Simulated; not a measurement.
# PtSe2/PtSe2 (commensurate twisted bilayer): band gap by G0W0 on PBE

Aim: the quasiparticle gap of PtSe2/PtSe2 (commensurate twisted bilayer), starting from PBE.

Main program and level: unnamed code; PBE, then G0W0 on it, plane waves, PAW.

## 1. The starting structure

The cell holds 42 atoms: 14 Pt and 28 Se. Its edges and angles: a = 9.895 Å, b = 9.895 Å, c = 44.500 Å, α = 90.0°, β = 90.0°, γ = 120.0°. It derives from Pt1Se2. Regions: layer 1 (PtSe2), 21 atoms (7 Pt and 14 Se); layer 2 (PtSe2), 21 atoms (7 Pt and 14 Se). Vacuum lies along c.

The start is a generated structure, not a measured one. At the settings of the band run the largest force is still 0.10 eV/Å. Spin-orbit coupling is left out unless a step names it. The Coulomb interaction is cut off across the vacuum.

## 2. Relaxation

A relaxation at this level of theory: leftover forces would pass straight into the levels.

This step: DFT, PBE-D3(BJ), plane waves, PAW; PAW set soft_1.

Input file input.yaml:

```yaml
crystal:
  lattice:
    - [9.8951099034, 0.0, 0.0]
    - [-4.9475549517, 8.5694165496, 0.0]
    - [0.0, 0.0, 44.5]
  atoms:
    - { symbol: Pt, position: [0.380952381, 0.4761904762, 0.4323595506] }
    - { symbol: Pt, position: [0.5238095238, 0.9047619048, 0.4323595506] }
    - { symbol: Pt, position: [0.6666666667, 0.3333333333, 0.4323595506] }
    - { symbol: Pt, position: [0.8095238095, 0.7619047619, 0.4323595506] }
    - { symbol: Pt, position: [0.9523809524, 0.1904761905, 0.4323595506] }
    - { symbol: Pt, position: [0.0952380952, 0.619047619, 0.4323595506] }
    - { symbol: Pt, position: [0.2380952381, 0.0476190476, 0.4323595506] }
    - { symbol: Se, position: [0.5714285714, 0.7142857143, 0.4617977528] }
    - { symbol: Se, position: [0.7142857143, 0.1428571429, 0.4617977528] }
    - { symbol: Se, position: [0.8571428571, 0.5714285714, 0.4617977528] }
    - { symbol: Se, position: [0.0, 0.0, 0.4617977528] }
    - { symbol: Se, position: [0.1428571429, 0.4285714286, 0.4617977528] }
    - { symbol: Se, position: [0.2857142857, 0.8571428571, 0.4617977528] }
    - { symbol: Se, position: [0.4285714286, 0.2857142857, 0.4617977528] }
    - { symbol: Se, position: [0.619047619, 0.5238095238, 0.4029213483] }
    - { symbol: Se, position: [0.7619047619, 0.9523809524, 0.4029213483] }
    - { symbol: Se, position: [0.9047619048, 0.380952381, 0.4029213483] }
    - { symbol: Se, position: [0.0476190476, 0.8095238095, 0.4029213483] }
    - { symbol: Se, position: [0.1904761905, 0.2380952381, 0.4029213483] }
    - { symbol: Se, position: [0.3333333333, 0.6666666667, 0.4029213483] }
    - { symbol: Se, position: [0.4761904762, 0.0952380952, 0.4029213483] }
    - { symbol: Pt, position: [0.3333333333, 0.6666666667, 0.5676404494] }
    - { symbol: Pt, position: [0.619047619, 0.0952380952, 0.5676404494] }
    - { symbol: Pt, position: [0.9047619048, 0.5238095238, 0.5676404494] }
    - { symbol: Pt, position: [0.1904761905, 0.9523809524, 0.5676404494] }
    - { symbol: Pt, position: [0.4761904762, 0.380952381, 0.5676404494] }
    - { symbol: Pt, position: [0.7619047619, 0.8095238095, 0.5676404494] }
    - { symbol: Pt, position: [0.0476190476, 0.2380952381, 0.5676404494] }
    - { symbol: Se, position: [0.5714285714, 0.8571428571, 0.5970786517] }
    - { symbol: Se, position: [0.8571428571, 0.2857142857, 0.5970786517] }
    - { symbol: Se, position: [0.1428571429, 0.7142857143, 0.5970786517] }
    - { symbol: Se, position: [0.4285714286, 0.1428571429, 0.5970786517] }
    - { symbol: Se, position: [0.7142857143, 0.5714285714, 0.5970786517] }
    - { symbol: Se, position: [0.0, 0.0, 0.5970786517] }
    - { symbol: Se, position: [0.2857142857, 0.4285714286, 0.5970786517] }
    - { symbol: Se, position: [0.5238095238, 0.619047619, 0.5382022472] }
    - { symbol: Se, position: [0.8095238095, 0.0476190476, 0.5382022472] }
    - { symbol: Se, position: [0.0952380952, 0.4761904762, 0.5382022472] }
    - { symbol: Se, position: [0.380952381, 0.9047619048, 0.5382022472] }
    - { symbol: Se, position: [0.6666666667, 0.3333333333, 0.5382022472] }
    - { symbol: Se, position: [0.9523809524, 0.7619047619, 0.5382022472] }
    - { symbol: Se, position: [0.2380952381, 0.1904761905, 0.5382022472] }
  periodic: [true, true, false]
kpoints:
  mp_grid: { grid: [3, 3, 1] }
hamiltonian:
  xc: pbe
  dispersion: d3bj
  pseudopotentials: { kind: paw, paw: { folder: soft_1 } }
scf:
  occupations: { method: fermi_dirac, width: 0.02 }
relax:
  f_tol: 0.02
  max_steps: 100
```

On the command line:

```console
$ dft run input.yaml --threads 32 --pin off --max-ram 82944MiB --backend cuda --events-out ev --progress --plain --runs-dir out --devices 1 --max-vram 78GiB
```

Numbers of over 12 decimals in the logs are rounded to 6 here.

The program printed:

```text
The last accepted step is kept in <dir> (removed where the run ends without a failure and the disk answers)
GPUs: using 1 of 1 available (devices: 1).
Engine: dft, aarch64-unknown-linux-gnu
Pseudopotentials: kind: paw
Pseudopotential: Pt, paw, valence charge 18, recommended cutoff 420 eV (normal), soft_1/Pt.paw
Pseudopotential: Se, paw, valence charge 16, recommended cutoff 420 eV (normal), soft_1/Se.paw
Functional definition: PBE
  parameter kappa = 0.804
  parameter beta = 0.066725
  exchange = pbe_x(kappa = kappa, mu = beta*pi^2/3)
  correlation = pbe_c(beta = beta)
[...]
Crystal: 42 atoms, lattice volume = 3773.392 Å³
Basis set: ecut = 420 eV, 73901 PW (Γ), exchange–correlation on 144×144×600 points (8 copies of the dense FFT grid, shifted against one another)
Bands: 420, of which v1, the nominal top of the filled ones, is band 350 counted from 1 (349 counted from 0)
Symmetry: 3 space group operations
Space group: P3 (ITA 143), of the structure as read, at distance tolerance 1.6e-4 Å
k-points: 3 of 9 (time reversal used)
Non-local potential: Pt, projectors of the file, l = 0: 3, l = 1: 2, l = 2: 2, l = 3: 1
Non-local potential: Se, projectors of the file, l = 0: 2, l = 1: 2, l = 2: 3, l = 3: 1
PAW form: soft (Blöchl's): semilocal exchange-correlation on the pseudo side does not see the compensation charge
PAW one-centre angular grid: Pt, 590 points (default); XC on 64 Gauss nodes
PAW one-centre angular grid: Se, 590 points (default); XC on 64 Gauss nodes
Initial density: superposition of atomic densities (neutral atoms: chi_scale 0, normalization atom)
Initial wavefunctions: pseudopotential atomic-orbital guess
[...]
Functional: x = pbe(κ = 0.804, μ = 0.219515), c = pbe(β = 0.066725)
SCF iter   1: F=—  HF=-328522.537742 eV  |F-HF|=—  |Δ(HF+E_count)|=         —  Δρ=3.89e-2  dr2=6.32e1  ethr=3.10e-3  ⟨swp⟩=10.0  Hψ=5838  notcnv=0  defer=87
preconditioner: auto → Resta (q_TF=auto, 2.060 Å⁻¹)  ε∞=2.3  [insulator: Δε(μ)=1.293 eV  Ē_g=9.288 eV  σ=0.020 eV  W_gap=1.00  n_scr=562 (ndim 8)  ℏωp=10.6 eV  f_vac=0.727  D(μ)=0.00/eV (n_scr^D=0)  ε∞_Penn≈2.3  vacuum switching on, ρ_ref=6.3e-3 e/Å³]
SCF iter   2: F=—  HF=-328518.197972 eV  |F-HF|=—  |Δ(HF+E_count)|=    4.34e0  Δρ=2.23e-2  dr2=3.72e1  ethr=3.10e-3  ⟨swp⟩=4.0  Hψ=2946  notcnv=0  defer=189
[...]
SCF iter  12: F=-328511.226482 eV  HF=-328511.226483 eV  |F-HF|=2.13e-7  |Δ(HF+E_count)|=   4.53e-6  Δρ=4.42e-6  dr2=1.27e-6  ethr=1.43e-9  ⟨swp⟩=4.0  Hψ=3796  notcnv=0
SCF 1 converged in 12 iterations: F = -328511.226482 eV  dr2 = 1.27e-6
  greatest PAW one-centre occupation: 1.000 electrons in one spin orbital (limit 2), on the Pt atom at site 2 (counted from 0), in its partial waves of l = 0
relax step   1: F+E_penalty+E_count = -328511.22648239 eV  Δ(F+E_penalty+E_count) = +0.000e0 eV  max|allowed force component| = 8.315e-2 eV/Å  Δτ_max = 0.0000 Å  (12 SCF iters, dr2 threshold 1.00e-5 eV, accepted)
[...]
relax step   2: F+E_penalty+E_count = -328511.38727030 eV  Δ(F+E_penalty+E_count) = -1.608e-1 eV  max|allowed force component| = 1.315e-1 eV/Å  Δτ_max = 0.1945 Å  (13 SCF iters, dr2 threshold 4.32e-7 eV, accepted)
[...]
relax step   3: F+E_penalty+E_count = -328511.38758628 eV  Δ(F+E_penalty+E_count) = -3.160e-4 eV  max|allowed force component| = 1.375e-1 eV/Å  Δτ_max = 0.0684 Å  (10 SCF iters, dr2 threshold 1.08e-6 eV, accepted)
[...]
relax step   4: F+E_penalty+E_count = -328511.39769066 eV  Δ(F+E_penalty+E_count) = -1.010e-2 eV  max|allowed force component| = 2.410e-2 eV/Å  Δτ_max = 0.0253 Å  (8 SCF iters, dr2 threshold 1.89e-5 eV, accepted)
[...]
relax step   5: F+E_penalty+E_count = -328511.39769410 eV  Δ(F+E_penalty+E_count) = -3.441e-6 eV  max|allowed force component| = 2.398e-2 eV/Å  Δτ_max = 0.0000 Å  (6 SCF iters, accepted)
[...]
relax step   6: F+E_penalty+E_count = -328511.39954604 eV  Δ(F+E_penalty+E_count) = -1.852e-3 eV  max|allowed force component| = 2.981e-3 eV/Å  Δτ_max = 0.0113 Å  (9 SCF iters, accepted)
SCF converged after 9 iterations
[...]
atom  25  Pt    -0.00013276     0.00287774     0.00095139
  atom  26  Pt     0.00023595    -0.00103072    -0.00003132
  atom  27  Pt     0.00255858    -0.00132390     0.00095139
  atom  28  Pt    -0.00242582    -0.00155384     0.00095139
  atom  29  Se    -0.00183054     0.00094924     0.00046073
  atom  30  Se    -0.00034464     0.00004753    -0.00081583
  atom  31  Se     0.00009320    -0.00205992     0.00046073
  atom  32  Se     0.00021349     0.00027470    -0.00081583
  atom  33  Se     0.00013115    -0.00032223    -0.00081583
  atom  34  Se     0.00000000     0.00000000    -0.00185269
  atom  35  Se     0.00173734     0.00111068     0.00046073
  atom  36  Se     0.00110329     0.00185465    -0.00061980
  atom  37  Se     0.00034475     0.00134273     0.00047331
  atom  38  Se     0.00105453    -0.00188280    -0.00061980
  atom  39  Se    -0.00215782     0.00002815    -0.00061980
  atom  40  Se    -0.00000000     0.00000000     0.00186731
  atom  41  Se    -0.00133521    -0.00037280     0.00047331
  atom  42  Se     0.00099046    -0.00096993     0.00047331
  max |Σ_I F_I| component: 3.96e-6 eV/Å
--- Relaxed structure (6 steps of the walk, 6 accepted, 0 SCFs on fresh bases) ---
  F+E_penalty+E_count = -328511.39954604 eV   max|allowed force component| = 2.981e-3 eV/Å
  cell:  # Å, volume = 3773.3917 Å³
    - [9.895110, 0.0, 0.0]
    - [-4.947555, 8.569417, 0.0]
    - [0.0, 0.0, 44.5]
  atoms:
    - { symbol: Pt, position: [0.382409, 0.476902, 0.436360] }
    - { symbol: Pt, position: [0.523098, 0.905507, 0.436360] }
    - { symbol: Pt, position: [0.666667, 0.333333, 0.436174] }
    - { symbol: Pt, position: [0.810435, 0.762294, 0.437162] }
    - { symbol: Pt, position: [0.951859, 0.189565, 0.437162] }
    - { symbol: Pt, position: [0.094493, 0.617591, 0.436360] }
    - { symbol: Pt, position: [0.237706, 0.048141, 0.437162] }
    - { symbol: Se, position: [0.571760, 0.716951, 0.465436] }
    - { symbol: Se, position: [0.712201, 0.143714, 0.465927] }
    - { symbol: Se, position: [0.856286, 0.568487, 0.465927] }
    - { symbol: Se, position: [3.0130540702397755e-18, 0, 0.466991] }
    - { symbol: Se, position: [0.145191, 0.428240, 0.465436] }
    - { symbol: Se, position: [0.283049, 0.854809, 0.465436] }
    - { symbol: Se, position: [0.431513, 0.287799, 0.465927] }
    - { symbol: Se, position: [0.621946, 0.526440, 0.406955] }
    - { symbol: Se, position: [0.762515, 0.952203, 0.407653] }
    - { symbol: Se, position: [0.904494, 0.378054, 0.406955] }
    - { symbol: Se, position: [0.047797, 0.810312, 0.407653] }
    - { symbol: Se, position: [0.189688, 0.237485, 0.407653] }
    - { symbol: Se, position: [0.333333, 0.666667, 0.406985] }
    - { symbol: Se, position: [0.473560, 0.095506, 0.406955] }
    - { symbol: Pt, position: [0.333333, 0.666667, 0.563711] }
    - { symbol: Pt, position: [0.620747, 0.096013, 0.563713] }
    - { symbol: Pt, position: [0.903987, 0.524733, 0.563713] }
    - { symbol: Pt, position: [0.190933, 0.952649, 0.562803] }
    - { symbol: Pt, position: [0.475267, 0.379253, 0.563713] }
    - { symbol: Pt, position: [0.761717, 0.809067, 0.562803] }
    - { symbol: Pt, position: [0.047351, 0.238283, 0.562803] }
    - { symbol: Se, position: [0.573395, 0.857053, 0.592762] }
    - { symbol: Se, position: [0.859464, 0.287194, 0.593010] }
    - { symbol: Se, position: [0.142947, 0.716342, 0.592762] }
    - { symbol: Se, position: [0.427729, 0.140536, 0.593010] }
    - { symbol: Se, position: [0.712806, 0.572271, 0.593010] }
    - { symbol: Se, position: [-2.9832066580544572e-18, 0, 0.591872] }
    - { symbol: Se, position: [0.283658, 0.426605, 0.592762] }
    - { symbol: Se, position: [0.521198, 0.614630, 0.534624] }
    - { symbol: Se, position: [0.808804, 0.047351, 0.533576] }
    - { symbol: Se, position: [0.093432, 0.478802, 0.534624] }
    - { symbol: Se, position: [0.385370, 0.906568, 0.534624] }
    - { symbol: Se, position: [0.666667, 0.333333, 0.534323] }
    - { symbol: Se, position: [0.952649, 0.761453, 0.533576] }
    - { symbol: Se, position: [0.238547, 0.191196, 0.533576] }
```

The job ended after 16 s (1 × NVIDIA GB200 (shared by 2 runs) with 32 threads of Arm Neoverse V2, shared host; peak memory 1.8 GiB; 48 s of CPU time).

Relaxation path:

```
step  energy less that of the first step (eV)  largest force component (eV/Å)
   1                                   0.0000                          0.0832
   2                                  -0.1608                          0.1315
   3                                  -0.1611                          0.1375
   4                                  -0.1712                          0.0241
   5                                  -0.1712                          0.0240
   6                                  -0.1731                          0.0030
```

Forces are held to the 3 operations that the run works with; a distortion that breaks them can't arise in this run.

The atoms that moved most (Å):

| atom | dx | dy | dz | length |
| --- | --- | --- | --- | --- |
| Se34 | 0.000 | 0.000 | -0.232 | 0.232 |
| Se11 | 0.000 | 0.000 | 0.231 | 0.231 |
| Pt28 | -0.004 | 0.002 | -0.215 | 0.215 |
| Pt27 | 0.000 | -0.004 | -0.215 | 0.215 |
| Pt25 | 0.003 | 0.002 | -0.215 | 0.215 |
| Pt5 | -0.001 | -0.008 | 0.214 | 0.214 |
| Pt4 | 0.007 | 0.003 | 0.214 | 0.214 |
| Pt7 | -0.006 | 0.004 | 0.214 | 0.214 |

## 3. The PBE band structure

The cheap functional maps the bands first; the places of the edges decide which points the dearer methods must see.

This step: DFT, PBE, plane waves, PAW; PAW set soft_1.

The cell differs from the one that the last finished run ended in (c 44.500 → 39.800 Å).

Input file input.yaml:

```yaml
crystal:
  lattice:
    - [9.8951099034, 0.0, 0.0]
    - [-4.9475549517, 8.5694165496, 0.0]
    - [0.0, 0.0, 39.8]
  atoms:
    - { symbol: Pt, position: [0.3824091769, 0.4769023565, 0.4288646079] }
    - { symbol: Pt, position: [0.5230976435, 0.9055068205, 0.4288646079] }
    - { symbol: Pt, position: [0.6666666667, 0.3333333333, 0.4286560227] }
    - { symbol: Pt, position: [0.8104351761, 0.7622944717, 0.429761595] }
    - { symbol: Pt, position: [0.9518592956, 0.1895648239, 0.429761595] }
    - { symbol: Pt, position: [0.0944931795, 0.6175908231, 0.4288646079] }
    - { symbol: Pt, position: [0.2377055283, 0.0481407044, 0.429761595] }
    - { symbol: Se, position: [0.5717596631, 0.716950954, 0.461373921] }
    - { symbol: Se, position: [0.7122009913, 0.1437143683, 0.461922575] }
    - { symbol: Se, position: [0.8562856317, 0.568486623, 0.461922575] }
    - { symbol: Se, position: [0.0, 0.0, 0.4631129058] }
    - { symbol: Se, position: [0.1451912909, 0.4282403369, 0.461373921] }
    - { symbol: Se, position: [0.283049046, 0.8548087091, 0.461373921] }
    - { symbol: Se, position: [0.431513377, 0.2877990087, 0.461922575] }
    - { symbol: Se, position: [0.6219462989, 0.5264398251, 0.3959872206] }
    - { symbol: Se, position: [0.7625148803, 0.9522027245, 0.3967676067] }
    - { symbol: Se, position: [0.9044935262, 0.3780537011, 0.3959872206] }
    - { symbol: Se, position: [0.0477972755, 0.8103121558, 0.3967676067] }
    - { symbol: Se, position: [0.1896878442, 0.2374851197, 0.3967676067] }
    - { symbol: Se, position: [0.3333333333, 0.6666666667, 0.3960204544] }
    - { symbol: Se, position: [0.4735601749, 0.0955064738, 0.3959872206] }
    - { symbol: Pt, position: [0.3333333333, 0.6666666667, 0.5712547657] }
    - { symbol: Pt, position: [0.6207466246, 0.0960133924, 0.5712561538] }
    - { symbol: Pt, position: [0.9039866076, 0.5247332322, 0.5712561538] }
    - { symbol: Pt, position: [0.1909327878, 0.9526494266, 0.570239539] }
    - { symbol: Pt, position: [0.4752667678, 0.3792533754, 0.5712561538] }
    - { symbol: Pt, position: [0.7617166388, 0.8090672122, 0.570239539] }
    - { symbol: Pt, position: [0.0473505734, 0.2382833612, 0.570239539] }
    - { symbol: Se, position: [0.5733953299, 0.8570528712, 0.6037355828] }
    - { symbol: Se, position: [0.8594644078, 0.2871937801, 0.6040127794] }
    - { symbol: Se, position: [0.1429471288, 0.7163424587, 0.6037355828] }
    - { symbol: Se, position: [0.4277293723, 0.1405355922, 0.6040127794] }
    - { symbol: Se, position: [0.7128062199, 0.5722706277, 0.6040127794] }
    - { symbol: Se, position: [0.0, 0.0, 0.6027402919] }
    - { symbol: Se, position: [0.2836575413, 0.4266046701, 0.6037355828] }
    - { symbol: Se, position: [0.5211983934, 0.61463018, 0.5387326581] }
    - { symbol: Se, position: [0.8088040975, 0.0473513527, 0.5375603505] }
    - { symbol: Se, position: [0.0934317865, 0.4788016066, 0.5387326581] }
    - { symbol: Se, position: [0.38536982, 0.9065682135, 0.5387326581] }
    - { symbol: Se, position: [0.6666666667, 0.3333333333, 0.5383963088] }
    - { symbol: Se, position: [0.9526486473, 0.7614527447, 0.5375603505] }
    - { symbol: Se, position: [0.2385472553, 0.1911959025, 0.5375603505] }
  periodic: [true, true, false]
kpoints:
  mp_grid: { grid: [3, 3, 1] }
  band_path:
    path:
      - [0, 0, 0]
      - [0.5, 0, 0]
      - [0.3333333333333, 0.3333333333333, 0]
      - [0, 0, 0]
    npoints: 10
hamiltonian:
  xc: pbe
  pseudopotentials: { kind: paw, paw: { folder: soft_1 } }
scf:
  occupations: { method: fermi_dirac, width: 0.02 }
  n_extra_bands: 18
output:
  eigenvalues: true
  forces: true
  stress: true
```

The program printed:

```text
[...]
GPUs: using 1 of 1 available (devices: 1).
[...]
Crystal: 42 atoms, lattice volume = 3374.854 Å³
Basis set: ecut = 420 eV, 66145 PW (Γ), exchange–correlation on 144×144×540 points (8 copies of the dense FFT grid, shifted against one another)
Bands: 368, of which v1, the nominal top of the filled ones, is band 350 counted from 1 (349 counted from 0)
Symmetry: 3 space group operations
[...]
k-points: 3 of 9 (time reversal used)
[...]
SCF iter   1: F=—  HF=-328507.657532 eV  |F-HF|=—  |Δ(HF+E_count)|=         —  Δρ=4.08e-2  dr2=6.22e1  ethr=3.10e-3  ⟨swp⟩=9.3  Hψ=5210  notcnv=0
[...]
SCF iter   6: F=—  HF=-328496.520974 eV  |F-HF|=—  |Δ(HF+E_count)|=   1.14e-3  Δρ=3.05e-4  dr2=3.48e-3  ethr=1.24e-5  ⟨swp⟩=3.0  Hψ=1875  notcnv=0  defer=12
[...]
SCF iter  12: F=—  HF=-328496.519855 eV  |F-HF|=—  |Δ(HF+E_count)|=   1.49e-6  Δρ=4.07e-6  dr2=1.20e-6  ethr=7.81e-10  ⟨swp⟩=4.0  Hψ=2450  notcnv=0  defer=12
[...]
SCF iter  14: F=-328496.519858 eV  HF=-328496.519858 eV  |F-HF|=8.70e-8  |Δ(HF+E_count)|=   5.27e-7  Δρ=6.03e-7  dr2=3.12e-8  ethr=1.43e-11  ⟨swp⟩=15.0  Hψ=4884  notcnv=0
SCF 1 converged in 14 iterations: F = -328496.519858 eV  dr2 = 3.12e-8
[...]
NSCF: frozen V_eff on 31 k-points
SCF converged after 14 iterations
Free energy (F): -328496.519858 eV
[...]
Internal energy: -328496.519858 eV  (E = F + TS)
E sigma→0 (E₀):  -328496.519858 eV
Entropy (-TS):   -0.000000 eV (-0.000 meV/atom)
Fermi energy:    -4.766197 eV
[...]
```

Run time: 30 s. Hardware: 1 × NVIDIA GB200 (shared by 2 runs) with 32 threads; peak memory 2.2 GiB.

Reading the cycles: dr2 is the Hartree energy of the density residual (eV), the measure of convergence; HF is the Harris–Foulkes estimate of the energy, which meets the free energy F at convergence.

This step gave:

```
filled bands                    : 350
gap                             : 0.6160 eV
valence top at                  : k = (0.400, 0.000, 0.000)
conduction bottom at            : k = (0.383, 0.233, 0.000)
least direct gap                : 0.7027 eV
cell height                     : 39.80 Å
thickness between outer atoms   : 8.279 Å
ionisation potential (top face) : 5.094 eV
electron affinity (top face)    : 4.478 eV
```

In a supercell the zone is folded, so edges from different points of the primitive zone can meet at one k.

The electronic bands at the labelled points (eV, zero at the top of the highest nominally filled band):

```
  point  band 347  band 348  band 349  band 350  band 351  band 352  band 353  band 354
      Γ     -0.68     -0.63     -0.63     -0.37      0.87      0.87      0.94      0.95
halfway     -0.67     -0.63     -0.43     -0.07      0.78      0.83      0.87      0.87
      M     -0.76     -0.71     -0.14     -0.05      0.83      0.85      0.92      0.92
halfway     -0.77     -0.54     -0.19     -0.12      0.65      0.81      0.82      1.01
      K     -0.81     -0.32     -0.30     -0.23      0.66      0.66      0.68      1.10
halfway     -0.67     -0.56     -0.43     -0.04      0.79      0.80      0.90      0.91
      Γ     -0.68     -0.63     -0.63     -0.37      0.87      0.87      0.94      0.95
```

(Part 1 of 2 ends here.)

[Paths, hosts, dates, memory and timing lines, banners, echoed tables and standing remarks are left out of the program output.]

[Logs are printed without paths, hosts, clocks, repeated set-up lines and the standing remarks that a program may print on its own settings, such as how far it seeks lower states.]

[Runs of the session that timed out or met a known fault of the program may be left out.]

[Cells called generated may have been cut or substituted from an entry of the Crystallography Open Database or the Materials Project.]

[Hosts, paths, dates, database ids (printed as entryN), source tags and the programs' standing remarks are cut or masked in the printed files.]
